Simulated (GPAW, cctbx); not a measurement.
# AlCo3C: deformation density and structure factors from DFT

Question: by how much does bonding change the X-ray structure factors of AlCo3C, how firmly does DFT give the change, and what does a routine refinement make of it?

The structure was built from the perovskite structure type, with a starting volume within about 10 % of a database entry's, and then relaxed; it need not be the stable form. All numbers below are calculated.

## Step 1: Find the equilibrium geometry

The density hangs on the geometry, so cell and atoms are relaxed first, with the symmetry held. The cutoff is set higher than for the density because stress converges slowly with plane waves.

Settings: GPAW 26.7.0, PBE, 670 eV, 5×5×5 k-points, Fermi–Dirac width 0.1 eV, spin-polarised, BFGS to 0.03 eV/Å.

```text
cell
1.0
     3.741941922    0.000000000    0.000000000
     0.000000000    3.741941922    0.000000000
     0.000000000    0.000000000    3.741941922
Al C Co
1 1 3
Direct
0.000000000 0.000000000 0.000000000
0.500000000 0.500000000 0.500000000
0.000000000 0.500000000 0.500000000
0.500000000 0.000000000 0.500000000
0.500000000 0.500000000 0.000000000
```

```console
$ OMP_NUM_THREADS=1 mpirun -n 4 gpaw python run.py > gpaw.log
```

```text
BFGS:    0      -38.856756        0.127501
BFGS:    1      -38.857408        0.111625
BFGS:    2      -38.859060        0.003698
cell  3.7310 3.7310 3.7310  90.00 90.00 90.00
volume 51.937 A^3, largest force 0.000 eV/A, largest stress 0.06 GPa
```

After 2 steps the volume has changed by -0.9 % and the energy by -0.002 eV; the largest stress left is 0.06 GPa. It took 24 s on 4 cores of Arm Neoverse V2 (shared host), peak memory 0.83 GiB.

Relaxed structure: Pm-3m (no. 221), a = 3.7310 Å, b = 3.7310 Å, c = 3.7310 Å, α = 90.00°, β = 90.00°, γ = 90.00°.

| atom | mult. | x | y | z |
| --- | --- | --- | --- | --- |
| Co1 | 3 | 0 | 1/2 | 1/2 |
| Al1 | 1 | 0 | 0 | 0 |
| C1 | 1 | 1/2 | 1/2 | 1/2 |

## Step 2: The all-electron density

X-rays see the whole electron density, so the PAW density is rebuilt with its core regions. Subtracting spherical free atoms from the same code cancels the cores and leaves the deformation density Δρ, the part due to bonding.

Settings: PBE, 550 eV, 6×6×6 k-points, Fermi–Dirac width 0.1 eV, spin-polarised; primitive cell of 5 atoms.

```console
$ OMP_NUM_THREADS=1 mpirun -n 4 gpaw python run.py > gpaw.log
```

```text
|iter:   1|       0s |  -39.095285 | +0.56 |       |  +6.0126|
|iter:   2|       1s |  -38.761927 | -1.59 | -0.85 |  +5.8826|
|iter:   3|       1s |  -38.471971 | -1.17 | -0.87 |  +3.5921|
...
|iter:  15|      11s |  -38.708007c| -5.80 | -3.58 |  -0.0061|
|iter:  16|      12s |  -38.708018c| -6.76 | -4.00c|  -0.0014|
|iter:  17|      12s |  -38.708022c| -7.64c| -4.52c|  -0.0001|
```

```text
grid (42, 42, 42)  electrons 100.000  moved by bonding 0.694 e
deformation density beyond 0.5 A of the nuclei: max 0.326, min -0.108 e/A^3
atom        x       y       z   Voronoi charge  moment
Co1    0.0000  0.5000  0.5000     -0.010      -0.00
Co2    0.5000  0.0000  0.5000     -0.010      -0.00
Co3    0.5000  0.5000  0.0000     -0.010      -0.00
Al4    0.0000  0.0000  0.0000      0.305      -0.00
C 5    0.5000  0.5000  0.5000     -0.276      -0.00
mean inner potential of superposed free atoms 25.896 V
total magnetic moment -0.000 muB
```

Deformation density in a plane through the shortest contact of the Co atom at the origin, in 0.01 e/Å³ (clipped at ±99); x from -1.6 to 3.5 Å, y from 2.4 down to -2.4 Å:

```text
 -7  -3  -1   0   0   0   0   0  -2  -5  -9  -7  -3  -1   0   0
  .   5  -1  -1   0   0   0  -1   1   .   .   .   5  -1  -1   0
  .   1  -1   0   0   0   0  -1  -1  -2   .   .   1  -1   0   0
 -3  -2  -1   0  -1  -1   0   0  -1  -3  -2  -3  -2  -1   0  -1
  7   4   1  -1  -1   0  -1  -1   3   5   9   7   4   1  -1  -1
  4   7   3  -4  -4   .  -6  -1   6   5   .   4   7   4  -4  -4
  .   9   7  -6   .   .   .   2  10   .   .   .   8   7  -5   .
  4   7   3  -4  -4   .  -6  -1   6   5   .   4   7   4  -4  -4
  7   4   1  -1  -1   0  -1  -1   3   5   9   7   4   1  -1  -1
 -3  -2  -1   0  -1  -1   0   0  -1  -3  -2  -3  -2  -1   0  -1
  .   1  -1   0   0   0   0  -1  -1  -2   .   .   1  -1   0   0
  .   5  -1  -1   0   0   0  -1   1   .   .   .   5  -1  -1   0
 -7  -3  -1   0   0   0   0   0  -2  -5  -9  -7  -3  -1   0   0
```

Atoms in or within 0.15 Å of the plane: Co (0.0, 0.0), Co (1.9, 1.9), Co (1.9, -1.9), C (1.9, 0.0) Å. Dots mark points within about 0.45 Å of a nucleus; large values next to them are atomic features.

C gains most (-0.28 e) and Al loses most (+0.30 e), as electronegativity suggests. Such charges fall far short of formal ones, since overlapping free atoms already put density on their neighbours. Along the shortest contact from the Co atom at the map's origin, Co–C at 1.87 Å, Δρ is +0.07 e/Å³ at the midpoint and highest, +0.10, 1.15 Å from Co (points within 0.5 Å of a nucleus left out): a modest build-up. At the midpoints of other shortest contacts it is +0.01 (Co–Co, 2.64 Å) and 0.00 (Al–C, 3.23 Å) e/Å³. Point values carry grid noise of about 0.01 e/Å³. The moments given at the start die out. The run needed 17 iterations, 18 s.

## Step 3: Structure factors

The Fourier components of Δρ, added to those of the free atoms, give the static X-ray structure factors; the Mott–Bethe relation turns them into the Fourier components V of the potential that fast electrons feel.

```text
static structure factors of the conventional cell: F in electrons, V (Mott-Bethe) in volts
   h  k  l      d  |F| table  |F| free   |F| DFT   change   |V| free  |V| DFT  change %
   0  1  0  3.7310    17.650    17.616    17.996    0.379     2.928    2.462    -15.9
   0  1  1  2.6382     8.433     8.352     8.372    0.021     0.216    0.229      5.9
   1  1  1  2.1541    65.492    65.151    65.012   -0.139     9.357    9.413      0.6
   0  2  0  1.8655    67.305    66.961    66.998    0.037    10.147   10.136     -0.1
   0  2  1  1.6686    12.345    12.272    12.368    0.097     1.899    1.875     -1.3
   1  2  1  1.5232     6.952     6.886     6.786   -0.101     0.228    0.249      9.0
   0  2  2  1.3191    54.871    54.721    54.711   -0.010     6.953    6.955      0.0
   1  2  2  1.2437     9.829     9.829     9.809   -0.019     1.388    1.391      0.2
   0  3  0  1.2437     9.829     9.829     9.551   -0.278     1.388    1.426      2.7
   0  3  1  1.1798     5.676     5.669     5.755    0.086     0.286    0.276     -3.7
   1  3  1  1.1249    45.033    44.963    44.979    0.016     4.807    4.805     -0.0
   2  2  2  1.0770    46.931    46.896    46.869   -0.027     5.437    5.439      0.1
   0  3  2  1.0348     8.438     8.462     8.309   -0.153     1.090    1.105      1.3
   1  3  2  0.9972     4.827     4.846     4.871    0.025     0.277    0.275     -0.8
```

The largest X-ray change is +0.38 e on 010, 2.2 % of |F|. For electrons V goes as (Z − F)/g², so a change of F counts against Z − F, which is small at low angle and wherever the atoms' terms cancel: |V| of 010 moves by -15.9 % (2.93 to 2.46 V) against +2.2 % in |F|. The last three rows still change by up to 0.15 e, so the effect has not died out in this range. The tabulated Hartree–Fock atoms differ from the free DFT atoms by up to 0.34 e, so the choice of reference atom matters too.

## Step 4: Which functional?

The same geometry is run with other functionals, to see whether the bonding signal is larger than the spread between approximations. Free atoms are LDA for LDA and PBE otherwise; meta-GGAs and hybrids keep PBE cores. Any other changed setting is in the row's label.

```csv
run,ΔF 010 (e),ΔF 030 (e),ΔF 111 (e),q(C) (e),moved (e),time
PBE,+0.379,-0.278,-0.139,-0.276,0.694,18 s
LDA,+0.384,-0.270,-0.126,-0.266,0.687,14 s
r2SCAN,+0.397,-0.270,-0.169,-0.305,0.757,33 s
```

At the base's settings ΔF(010) spans +0.379 to +0.397 e, a spread of 5 % of the PBE value; over the three listed reflections the spread is at most 31 %, so the sign holds and the size hangs on the functional. The magnetic state differs between the runs (cell moments PBE 0.00, LDA 0.00, r2SCAN 2.76 μB), and that enters the spread. Times are from shared hosts.

## Step 5: What a spherical-atom refinement makes of it

Routine crystallography fits spherical atoms. To see the bias, intensities are simulated from tabulated atoms plus the DFT change ΔF, so that bonding alone can misfit (3406 reflections of the full sphere, merged to the counts below, to 0.4 Å, 0.5 % proportional noise plus counting noise, assumed isotropic U as listed, Δρ smeared by the mean U) and refined with cctbx over different ranges.

| range | data | R1 | GooF | U Co1 (true 0.0081) | U Al1 (true 0.0102) | U C1 (true 0.0122) | largest shift (Å) | Δρ max, min (e/Å³) |
| --- | --- | --- | --- | --- | --- | --- | --- | --- |
| all data | 119 | 0.0046 | 1.74 | 0.0081 | 0.0101 | 0.0122 | 0.0000 | 0.34, -0.41 |
| low resolution, d > 0.84 | 20 | 0.0048 | 3.29 | 0.0082 | 0.0100 | 0.0120 | 0.0000 | 0.12, -0.17 |
| high order, d < 0.75 | 95 | 0.0048 | 1.27 | 0.0081 | 0.0101 | 0.0122 | 0.0000 | 0.22, -0.28 |
| occupancies free, d > 0.7 | 30 | 0.0041 | 2.74 | 0.0082 | 0.0097 | 0.0128 | 0.0000 | 0.14, -0.23 |

With all data GooF is 1.74, so the misfit of spherical atoms stands above the noise; the top residual peak lies 0.00 Å from Co and 1.87 Å from C, on the atom. No U is off by more than 3 s.u. at low resolution. Symmetry fixes every coordinate, so the shifts are zero by construction. With Co1 held at 1 and the scale free, the other occupancies refine to Al1 0.991(0.006) and C1 1.015(0.019), within three s.u. of full.

## Step 6: Answer

Bonding moves 0.69 e in the primitive cell of AlCo3C and changes the structure factors of the conventional cell in the table above by at most 0.38 e (010, 2.2 %), and among reflections above 2 % of the strongest by up to 2.8 % (030). The shortest bond, Co–C, has Δρ = +0.07 e/Å³ at its midpoint. At the base's settings ΔF(010) spans +0.379 to +0.397 e, a spread of 5 % of the PBE value; over the three listed reflections the spread is at most 31 %, so the sign holds and the size hangs on the functional. With all data GooF is 1.74, so the misfit of spherical atoms stands above the noise. Limits: static density, frozen cores, no spin–orbit coupling.

[Outputs are excerpts: Python notices, other lines and further rows are left out; steps that failed or that the build refused (PBEsol, TPSS) are not shown.]

[Logs are printed without paths, hosts, clocks, repeated set-up lines and the standing remarks that a program may print on its own settings, such as how far it seeks lower states.]
